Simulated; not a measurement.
# CeO2/CaF2: band offsets and transmission through a thin layer, part 3 of 5

Aim: the band alignment of CeO2/CaF2 and what a thin layer of the second crystal passes. The lead is CeO2 fluorite(111) and the layer set into it CaF2 fluorite(111), on a common net of side 3.861 Å (+0.0 % and -0.9 % against typed lattice constants near PBE's). Layer spacings come from each crystal relaxed along the normal on that net, and the joins take bond lengths estimated from both crystals. The first steps treat the bulk crystals alone.

PBE DFT, plane waves, PAW files (the session's first sound run).

So far. Step 3 (Band edges, strain 0.0001, crystal CeO2 fluorite(111)): The searched edges give 1.89 eV, against 1.90 eV on the mesh. Step 5 (The bulk crystal and its band edges, strain -0.009 …): The searched edges give 7.20 eV, as on the mesh.

## (6) Transmission through the layer, stack CeO2 18 / CaF2 3, barrier thickness 3.2 Å

This step: PBE DFT, plane waves, PAW files; ballistic transmission by layer matching, the first crystal as both leads.

System of this step: CeO2 (18) / CaF2 (3). The cell holds 21 atoms: 12 O, 6 Ce, 2 F and 1 Ca. Cell: a = 3.861 Å, b = 3.861 Å, c = 22.269 Å, α = 95.0°, β = 85.0°, γ = 120.0°. Regions: 0: CeO2, 18 atoms (12 O and 6 Ce); 1: CaF2, 3 atoms (2 F and 1 Ca). The structure's axis is c.

The layer is set into the first crystal, whose middle serves as both leads. T(E) is solved over a window about the lead's gap, at the wavevectors (0, 0) and (0.2656, 0.2708).

Contents of input.yaml:

```yaml
crystal:
  lattice:
    - [3.861, 0.0, 0.0]
    - [-1.9305, 3.343724084, 0.0]
    - [1.9305, -1.1145746947, 22.1567371192]
  atoms:
    - { symbol: O, position: [0.0, 0.0, 0.0] }
    - { symbol: Ce, position: [0.3214552123, 0.6785447877, 0.0356343631] }
    - { symbol: O, position: [0.6429104246, 0.3570895754, 0.0712687261] }
    - { symbol: O, position: [0.2858316367, 0.7141683633, 0.14250509] }
    - { symbol: Ce, position: [0.607286849, 0.392713151, 0.1781394531] }
    - { symbol: O, position: [-0.0712579387, 0.0712579387, 0.2137738162] }
    - { symbol: O, position: [0.5716632733, 0.4283367267, 0.28501018] }
    - { symbol: Ce, position: [-0.1068815144, 0.1068815144, 0.3206445431] }
    - { symbol: O, position: [0.2145736979, 0.7854263021, 0.3562789062] }
    - { symbol: O, position: [-0.14250509, 0.14250509, 0.42751527] }
    - { symbol: Ce, position: [0.1789501223, 0.8210498777, 0.4631496331] }
    - { symbol: O, position: [0.5004053346, 0.4995946654, 0.4987839962] }
    - { symbol: O, position: [0.1433265467, 0.8566734533, 0.57002036] }
    - { symbol: Ce, position: [0.464781759, 0.535218241, 0.6056547231] }
    - { symbol: O, position: [-0.2137630287, 0.2137630287, 0.6412890862] }
    - { symbol: O, position: [0.4291581833, 0.5708418167, 0.7125254501] }
    - { symbol: Ce, position: [-0.2493866044, 0.2493866044, 0.7481598131] }
    - { symbol: O, position: [0.0720686079, 0.9279313921, 0.7837941762] }
    - { symbol: F, position: [-0.285122896, 0.285122896, 0.855368688] }
    - { symbol: Ca, position: [0.036034304, 0.963965696, 0.8918970881] }
    - { symbol: F, position: [0.3571915039, 0.6428084961, 0.9284254882] }
kpoints:
  mp_grid: { grid: [8, 8, 1] }
scf:
  occupations: { method: fixed }
  max_iter: 120
hamiltonian:
  xc: pbe
output:
  eigenvalues: true
  transmission:
    leads: [[7, 10]]
    kpoints: [[0.0, 0.0], [0.2656, 0.2708]]
    e_range: [-1.5, 3.9]
    de: 0.07
  write_potential: true
  write_density: true
  volumetric_format: npy
```

Started as:

```console
> dft run input.yaml --threads 4 --pin off --max-ram 10240MiB --backend cpu --events-out ev --progress --plain --runs-dir out
```

Numbers of over 12 decimals in the logs are rounded to 6 here.

Log:

```text
Warning: crystal.symmetry: narrowed to the stabiliser of the k-point mesh — unitary ops 12 → 4; excluded 8 operations that carry a point of the 8×8×1 mesh (shift [0, 0, 0]) off the mesh (the run samples exactly the mesh kpoints.mp_grid names, as under crystal.symmetry.detect: false, and its converged state has the mesh's symmetry, not the crystal's; ε∞, the Born charges and the force constants of a linear response (`dielectric:` by the response, `phonons.method: dfpt`) are averaged over those of the crystal's operations that the state keeps within a tolerance, where `mesh_tensors`, `unaveraged_element` or `gamma_mean_max_change_ev_ang2` stands beside them; [rest of the remark cut]
[...]
Crystal: 21 atoms, lattice volume = 286.046 Å³
Basis set: ecut = 420 eV, 5637 PW (Γ)
Bands: 105, of which v1, the nominal top of the filled ones, is band 84 counted from 1 (83 counted from 0)
Symmetry: 4 space group operations
k-points: 21 of 64
[...]
SCF iter   1: F=—  HF=-49734.326181 eV  |F-HF|=—  |Δ(HF+E_count)|=         —  Δρ=4.54e-3  dr2=6.08e-2  ethr=1.77e-3  ⟨swp⟩=3.3  Hψ=7379  notcnv=0  defer=152
[...]
SCF iter  12: F=-49734.337571 eV  HF=-49734.337571 eV  |F-HF|=4.02e-8  |Δ(HF+E_count)|=   2.06e-7  Δρ=3.64e-6  dr2=3.06e-8  ethr=5.95e-11  ⟨swp⟩=9.4  Hψ=8501  notcnv=0
SCF 1 converged in 12 iterations: F = -49734.337571 eV  dr2 = 3.06e-8
[...]
transmission: 9 of 70 steps passed
transmission: 17 of 70 steps passed
[...]
transmission: 70 of 70 steps passed
SCF converged after 12 iterations
Free energy (F): -49734.337571 eV
[...]
Internal energy: -49734.337571 eV  (E = F + TS)
E sigma→0 (E₀):  -49734.337571 eV
Fermi energy:    9.919586 eV
[...]
--- Band table (eV; the first three rows and the last of 21) ---
  k-point 0: bands = [... 80 lower, 9.4237, 9.4237, 9.4546, 9.4546, 11.8720, 11.9720, 11.9845, 11.9845, ... 17 higher]
  k-point 1: bands = [... 80 lower, 9.5412, 9.5790, 9.6695, 9.7087, 11.8845, 11.9539, 11.9779, 11.9802, ... 17 higher]
  k-point 2: bands = [... 80 lower, 9.6740, 9.6952, 9.8463, 9.9131, 11.9066, 11.9402, 11.9501, 11.9601, ... 17 higher]
  k-point 20: bands = [... 80 lower, 9.4629, 9.5517, 9.6362, 9.6725, 11.8501, 11.8728, 11.8897, 11.9037, ... 17 higher]
--- Transmission ---
  basis      : 121 plane waves across, 35 finite elements along
  points     : 2, as listed
  energies   : 78 from -1.500000 to 3.890000 eV about the Fermi level, 0.070000 eV apart; the leads are filled to 0.965273 eV, and channels, transmission and decay are at 0.950000 eV
  crystal 0  : O2Ce1, at the sites [7, 10], period 3.1574 Å, over 18.94 Å; its Hamiltonian steps by up to 4.1 meV
    offset         : up to 0.0000 Å between an atom of the period and one for which it stands
    channels       : 0.000000e0 a spin
    conductance    : none, the energies end too early or step too widely for 300 K: set another output.transmission.e_range or a lower de, or, where they end at an eighth of basis.ecutwfc, a higher one
    slowest decay  : 0.4717 /Å at (0.2656, 0.2708)
  junction   : crystal 0 to crystal 0, 8.85 to 27.85 Å
    transmission   : 0.000000e0 a spin
[...]
```

It took 21 s on 4 threads of Arm Neoverse V2, shared host; peak memory 1.2 GiB; 81 s of CPU time.

This step gave:

```yaml
free_energy: -49734.3376 eV
fermi_energy: 9.920 eV
gap_on_the_k_mesh: 1.931 eV
potential_step_in_the_lower_lead: 4.1 meV
slowest_decay_in_the_lead_at_its_filling_level: 0.4717 Å⁻¹
```

One spin. Transmission, mean over the listed wavevectors against energy, zero at the highest filled level on the SCF mesh:

energy (eV), transmission, mean over the listed wavevectors and a bar:
```
    -1.50      0.103 ###
    -1.36      0.890 ############################
    -1.22      0.035 #
    -1.08      0.032 #
    -0.94      0.964 ##############################
    -0.80      0.582 ##################
    -0.66      0.028 #
    -0.45      0.000 
    -0.31      0.016 
    -0.24      0.250 ########
    -0.17      0.205 ######
    -0.03      0.056 ##
     0.11      0.000 
     0.25      0.000 
     0.39      0.000 
     0.53      0.000 
     0.67      0.000 
     0.81      0.000 
     0.95      0.000 
     1.09      0.000 
     1.30      0.000 
     1.44      0.000 
     1.58      0.000 
     1.72      0.000 
     1.86      0.000 
     2.00      0.008 
     2.14      0.007 
     2.28      0.033 #
     2.42      0.002 
     2.56      0.000 
     2.70      0.117 ####
     2.84      0.018 #
     3.05      0.000 
     3.19      0.000 
     3.33      0.000 
     3.47      0.000 
     3.61      0.000 
     3.75      0.000 
     3.89      0.000
```

Lower lead, k parallel (0, 0); values up to 1.5 1/Å, a degenerate pair printed once or twice; energies at which all values exceed this have no row. Table of Im kz of the slowest decaying states by energy, zero at the highest filled level on the SCF mesh:

| energy (eV) | decay 1 (Å⁻¹) | decay 2 (Å⁻¹) | decay 3 (Å⁻¹) | decay 4 (Å⁻¹) |
| --- | --- | --- | --- | --- |
| -1.50 | 0.440 | 0.534 | - | - |
| -1.29 | 0.357 | 0.501 | - | - |
| -1.08 | 0.234 | 0.445 | - | - |
| -0.87 | 0.318 | 0.329 | 0.329 | - |
| -0.66 | 0.353 | 0.365 | - | - |
| -0.45 | 0.187 | 0.292 | 0.292 | 0.396 |
| -0.24 | 0.312 | 0.420 | 0.480 | 0.480 |
| -0.03 | 0.384 | 0.438 | 0.582 | 0.592 |
| 0.04 | 0.402 | 0.443 | 0.595 | 0.595 |
| 0.25 | 0.447 | 0.456 | 0.630 | 0.711 |
| 0.46 | 0.466 | 0.482 | 0.664 | 0.804 |
| 0.67 | 0.473 | 0.510 | 0.698 | 0.945 |
| 0.88 | 0.479 | 0.534 | 0.738 | 1.07 |
| 1.09 | 0.482 | 0.555 | 0.794 | 1.06 |
| 1.30 | 0.484 | 0.575 | 0.930 | 1.05 |
| 1.51 | 0.374 | 0.594 | 0.597 | 0.856 |
| 1.72 | 0.267 | 0.614 | 0.719 | 0.727 |
| 1.93 | 0.621 | 0.637 | 0.936 | 1.26 |
| 2.14 | 0.667 | 0.817 | 0.817 | 0.885 |
| 2.35 | 0.469 | 0.469 | 0.723 | 0.782 |
| 2.63 | 0.208 | 0.801 | 1.28 | 1.35 |
| 2.84 | 0.177 | 0.348 | 0.919 | 1.36 |
| 3.05 | 0.255 | 0.279 | 0.347 | 0.455 |
| 3.26 | 0.333 | 0.357 | 0.426 | 0.502 |
| 3.47 | 0.373 | 0.398 | 0.398 | 0.483 |
| 3.68 | 0.395 | 0.422 | 0.538 | 0.544 |
| 3.89 | 0.406 | 0.435 | 0.435 | 0.554 |

Lower lead, k parallel (0.2656, 0.2708); values up to 1.5 1/Å, a degenerate pair printed once or twice; energies at which all values exceed this have no row. Table of Im kz of the slowest decaying states by energy, zero at the highest filled level on the SCF mesh:

| energy (eV) | decay 1 (Å⁻¹) | decay 2 (Å⁻¹) | decay 3 (Å⁻¹) | decay 4 (Å⁻¹) |
| --- | --- | --- | --- | --- |
| -1.5000 | 0.120 | 0.260 | 0.264 | 0.416 |
| -1.2200 | 0.249 | 0.250 | 0.883 | 1.49 |
| -1.0100 | 0.0199 | 0.283 | 0.919 | 1.41 |
| -0.7300 | 0.103 | 0.398 | 0.997 | 1.26 |
| -0.5200 | 0.143 | 0.143 | 0.381 | 0.394 |
| -0.2400 | 0.0305 | 0.505 | 0.512 | 1.04 |
| -0.0300 | 0.252 | 0.256 | 0.561 | 0.568 |
| 0.2500 | 0.284 | 0.352 | 0.355 | 0.615 |
| 0.5300 | 0.401 | 0.414 | 0.415 | 0.653 |
| 0.7400 | 0.446 | 0.448 | 0.453 | 0.673 |
| 1.0200 | 0.479 | 0.479 | 0.499 | 0.689 |
| 1.2300 | 0.498 | 0.498 | 0.521 | 0.690 |
| 1.5100 | 0.523 | 0.524 | 0.547 | 0.673 |
| 1.7200 | 0.514 | 0.518 | 0.584 | 0.756 |
| 2.0000 | 0.233 | 0.238 | 0.239 | 0.241 |
| 2.2800 | 0.216 | 0.481 | 0.499 | 0.573 |
| 2.4900 | 0.279 | 0.701 | 0.704 | 0.826 |
| 2.7700 | 0.379 | 0.383 | 0.435 | 0.534 |
| 2.9800 | 0.447 | 0.450 | 0.562 | 0.610 |
| 3.2600 | 0.509 | 0.511 | 0.513 | 0.527 |
| 3.4700 | 0.527 | 0.533 | 0.543 | 0.545 |
| 3.7500 | 0.532 | 0.535 | 0.537 | 0.579 |

At the listed wavevectors the lead's channels close after -0.03 eV and open again at +1.93 eV (grid energies). At +2.13 eV, 0.2 eV over the upper of these grid energies, the mean transmission is 0.0073, and at -0.23 eV it is 0.24. In the worse lead the potential repeats within 4.1 meV, which the program lets pass.

## (7) T(E) of the stack, stack CeO2 18 / CaF2 6, barrier thickness 6.42 Å

System of this step: CeO2 (18) / CaF2 (6). The cell holds 24 atoms: 12 O, 6 Ce, 4 F and 2 Ca. Its edges and angles: a = 3.861 Å, b = 3.861 Å, c = 25.467 Å, α = 85.7°, β = 94.3°, γ = 120.0°. Regions: 0: CeO2, 18 atoms (12 O and 6 Ce); 1: CaF2, 6 atoms (4 F and 2 Ca). The structure's axis is c.

A thicker layer on the same net, with the same lead.

Contents of input.yaml:

```yaml
crystal:
  lattice:
    - [3.861, 0.0, 0.0]
    - [-1.9305, 3.343724084, 0.0]
    - [-1.9305, 1.1145746947, 25.3687873332]
  atoms:
    - { symbol: O, position: [0.0, 0.0, 0.0] }
    - { symbol: Ce, position: [0.3437075149, 0.6562924851, 0.0311225446] }
    - { symbol: O, position: [0.6874150297, 0.3125849703, 0.0622450892] }
    - { symbol: O, position: [0.3748206379, 0.6251793621, 0.1244619136] }
    - { symbol: Ce, position: [0.7185281527, 0.2814718473, 0.1555844582] }
    - { symbol: O, position: [0.0622356676, -0.0622356676, 0.1867070028] }
    - { symbol: O, position: [0.7496412757, 0.2503587243, 0.2489238272] }
    - { symbol: Ce, position: [0.0933487906, -0.0933487906, 0.2800463718] }
    - { symbol: O, position: [0.4370563055, 0.5629436945, 0.3111689164] }
    - { symbol: O, position: [0.1244619136, -0.1244619136, 0.3733857408] }
    - { symbol: Ce, position: [0.4681694285, 0.5318305715, 0.4045082854] }
    - { symbol: O, position: [0.8118769433, 0.1881230567, 0.43563083] }
    - { symbol: O, position: [0.4992825515, 0.5007174485, 0.4978476545] }
    - { symbol: Ce, position: [0.8429900663, 0.1570099337, 0.528970199] }
    - { symbol: O, position: [0.1866975812, -0.1866975812, 0.5600927436] }
    - { symbol: O, position: [0.8741031894, 0.1258968106, 0.6223095681] }
    - { symbol: Ce, position: [0.2178107042, -0.2178107042, 0.6534321127] }
    - { symbol: O, position: [0.5615182191, 0.4384817809, 0.6845546572] }
    - { symbol: F, position: [0.2490222717, -0.2490222717, 0.7470668152] }
    - { symbol: Ca, position: [0.5929900663, 0.4070099337, 0.778970199] }
    - { symbol: F, position: [0.936957861, 0.063042139, 0.8108735829] }
    - { symbol: F, position: [0.6245603581, 0.3754396419, 0.8736810744] }
    - { symbol: Ca, position: [0.9685281527, 0.0314718473, 0.9055844582] }
    - { symbol: F, position: [0.3124959473, -0.3124959473, 0.937487842] }
kpoints:
  mp_grid: { grid: [8, 8, 1] }
scf:
  occupations: { method: fixed }
  max_iter: 120
hamiltonian:
  xc: pbe
output:
  eigenvalues: true
  transmission:
    leads: [[7, 10]]
    kpoints: [[0.0, 0.0], [0.2656, 0.2708]]
    e_range: [-1.5, 3.9]
    de: 0.07
  write_potential: true
  write_density: true
  volumetric_format: npy
  elf: true
```

Log:

```text
[...]
Crystal: 24 atoms, lattice volume = 327.514 Å³
Basis set: ecut = 420 eV, 6457 PW (Γ)
Bands: 120, of which v1, the nominal top of the filled ones, is band 96 counted from 1 (95 counted from 0)
Symmetry: 4 space group operations
k-points: 21 of 64
[...]
SCF iter   1: F=—  HF=-53174.158068 eV  |F-HF|=—  |Δ(HF+E_count)|=         —  Δρ=4.86e-3  dr2=1.25e-1  ethr=1.77e-3  ⟨swp⟩=3.3  Hψ=8167  notcnv=0  defer=197
[...]
SCF iter  14: F=-53174.155398 eV  HF=-53174.155398 eV  |F-HF|=1.99e-8  |Δ(HF+E_count)|=   4.09e-8  Δρ=1.97e-6  dr2=1.80e-8  ethr=5.21e-11  ⟨swp⟩=8.3  Hψ=7375  notcnv=0
SCF 1 converged in 14 iterations: F = -53174.155398 eV  dr2 = 1.80e-8
[...]
transmission: 9 of 82 steps passed
transmission: 17 of 82 steps passed
[...]
transmission: 82 of 82 steps passed
SCF converged after 14 iterations
Free energy (F): -53174.155398 eV
[...]
Internal energy: -53174.155398 eV  (E = F + TS)
E sigma→0 (E₀):  -53174.155398 eV
Fermi energy:    9.324959 eV
[...]
--- Band table (eV; the first three rows and the last of 21) ---
  k-point 0: bands = [... 92 lower, 8.8453, 8.8453, 8.8500, 8.8500, 11.2807, 11.3762, 11.3948, 11.3948, ... 20 higher]
  k-point 1: bands = [... 92 lower, 8.9439, 8.9836, 9.0763, 9.1140, 11.2924, 11.3622, 11.3856, 11.3881, ... 20 higher]
  k-point 2: bands = [... 92 lower, 9.0838, 9.1122, 9.2322, 9.3244, 11.3139, 11.3482, 11.3581, 11.3672, ... 20 higher]
  k-point 20: bands = [... 92 lower, 8.9097, 8.9479, 9.0424, 9.0542, 11.2583, 11.2786, 11.2977, 11.3132, ... 20 higher]
--- Transmission ---
  basis      : 121 plane waves across, 41 finite elements along
  points     : 2, as listed
[...]
channels       : 0.000000e0 a spin
[...]
slowest decay  : 0.4715 /Å at (0.2656, 0.2708)
  junction   : crystal 0 to crystal 0, 8.85 to 31.07 Å
    transmission   : 0.000000e0 a spin
[...]
```

Wall time 29 s (4 threads); peak memory 1.5 GiB; 1.8 min of CPU time.

This step gave:

```yaml
free_energy: -53174.1554 eV
fermi_energy: 9.325 eV
gap_on_the_k_mesh: 1.933 eV
potential_step_in_the_lower_lead: 3.9 meV
```

One spin. The transmission, mean over the listed wavevectors by energy, zero at the highest filled level on the SCF mesh:

| energy (eV) | transmission, mean over the listed wavevectors |
| --- | --- |
| -1.50 | 0.00263 |
| -1.36 | 0.00352 |
| -1.22 | 3.6e-4 |
| -1.15 | 0.315 |
| -1.08 | 4.1e-4 |
| -0.94 | 0.00472 |
| -0.80 | 0.00525 |
| -0.66 | 6.3e-4 |
| -0.45 | 9.3e-6 |
| -0.31 | 1.4e-5 |
| -0.17 | 1.6e-5 |
| -0.03 | 1.2e-7 |
| 0.11 | 0 |
| 0.25 | 0 |
| 0.39 | 0 |
| 0.53 | 0 |
| 0.67 | 0 |
| 0.81 | 0 |
| 0.95 | 0 |
| 1.09 | 0 |
| 1.30 | 0 |
| 1.44 | 0 |
| 1.58 | 0 |
| 1.72 | 0 |
| 1.86 | 0 |
| 2.00 | 6.4e-4 |
| 2.14 | 6.2e-4 |
| 2.28 | 4.6e-4 |
| 2.42 | 1.3e-4 |
| 2.56 | 0 |
| 2.70 | 7.2e-4 |
| 2.84 | 8.0e-5 |
| 3.05 | 7.9e-7 |
| 3.19 | 0 |
| 3.33 | 0 |
| 3.47 | 0 |
| 3.61 | 0 |
| 3.75 | 0 |
| 3.89 | 0 |

Valence density in the ca plane at fractional y = 0.031, with atoms of O and F and Ca within 0.2 Å of it. It is the smooth field of the valence electrons, not physical close to the nuclei.

Values in units of 1e0 e/Å³, 6 rows by 16 columns, each cell a mean:
```
0.1 0.6 0.4 1.1 1.8 0.5 3.0 0.5 0.0 0.0 1.3 6.5 0.5 4.1 1.3 1.3
0.1 1.5 0.8 1.4 1.9 0.5 2.2 0.4 0.0 0.0 0.3 0.9 0.1 0.6 0.2 0.2
0.1 0.5 0.3 0.5 0.9 0.2 0.4 0.4 0.1 0.1 0.1 0.1 0.1 0.1 0.1 0.1
0.5 0.1 0.1 0.1 0.5 0.4 0.5 1.1 0.2 0.3 0.2 0.0 0.1 0.1 0.1 0.1
1.6 0.1 0.0 0.1 0.5 0.4 0.4 0.8 0.2 0.1 0.1 0.1 0.1 0.5 0.2 0.4
0.8 0.1 0.1 0.2 0.6 0.2 0.5 0.3 0.0 0.0 0.5 2.6 0.3 3.7 1.4 2.1
```
Columns run along c (16.0 Å, from fractional 0.37 to 1.00 of the cell), rows up along a (3.9 Å). Atoms in or near the plane, at fractional coordinates: F at (0.81, 0.94), Ca at (0.91, 0.97).

ELF in the ca plane at fractional y = 0.031, with atoms of O and F and Ca within 0.2 Å of it. It is the smooth field of the valence electrons, not physical close to the nuclei.

Ten even steps from '0' (0.01) to '9' (0.88), each cell a mean:
```
79720000001467620256751013311367611799972279
86200100012222102332100000003789823897994488
21012310036763026875100000004899833898993389
01124420158995137885200000003789722799951147
12234420158983026763100001101366410355321001
01123310025531001223431025641012100001366301
21001100001245520279994148984100000003788612
76300000002689961699996269996200000013687511
89730000015887872798896168985100000001344101
58841000014888861599994147762023200256531146
```
Columns run along c (16.0 Å, from fractional 0.00 to 0.63 of the cell), rows up along a (3.9 Å). Atoms in or near the plane, at fractional coordinates: O at (0.00, 0.00).

Electrostatic potential energy in the ca plane at fractional y = 0.031, with atoms of O and F and Ca within 0.2 Å of it. With pseudopotentials it is smooth inside the atoms' cores, unlike the true potential.

Ten even steps from '0' (-34 eV) to '9' (14 eV), each cell a mean:
```
15999999999988999864568999999999998520147984
89999999988788999988899999999866897300026861
99999999875457999889999999999744897300037983
98889999863246899889999999999977998521258999
88889999864347999999999999999999999766789999
88889999876678999987678999999999999999999998
99999999988889999742247999789999999999989998
89999999999964698510015896359999999999989998
25999999999820388400015897579999999998899999
02899999999832598520037999999999999865678999
```
Columns run along c (16.0 Å, from fractional 0.00 to 0.63 of the cell; values clipped at the 3rd and 97th percentile), rows up along a (3.9 Å). Atoms in or near the plane, at fractional coordinates: O at (0.00, 0.00).

At the listed wavevectors the lead's channels close after -0.03 eV and open again at +1.93 eV (grid energies). At +2.13 eV, 0.2 eV over the upper of these grid energies, the mean transmission is 6.3e-4, and at -0.23 eV it is 8.0e-6. In the worse lead the potential repeats within 3.9 meV, which the program lets pass.

[end of part 3 of 5]

[Logs are printed without paths, hosts, clocks, repeated set-up lines and the standing remarks that a program may print on its own settings, such as how far it seeks lower states.]

[Hosts, paths, dates, database ids (printed as entryN), source tags and the programs' standing remarks are cut or masked in the printed files.]
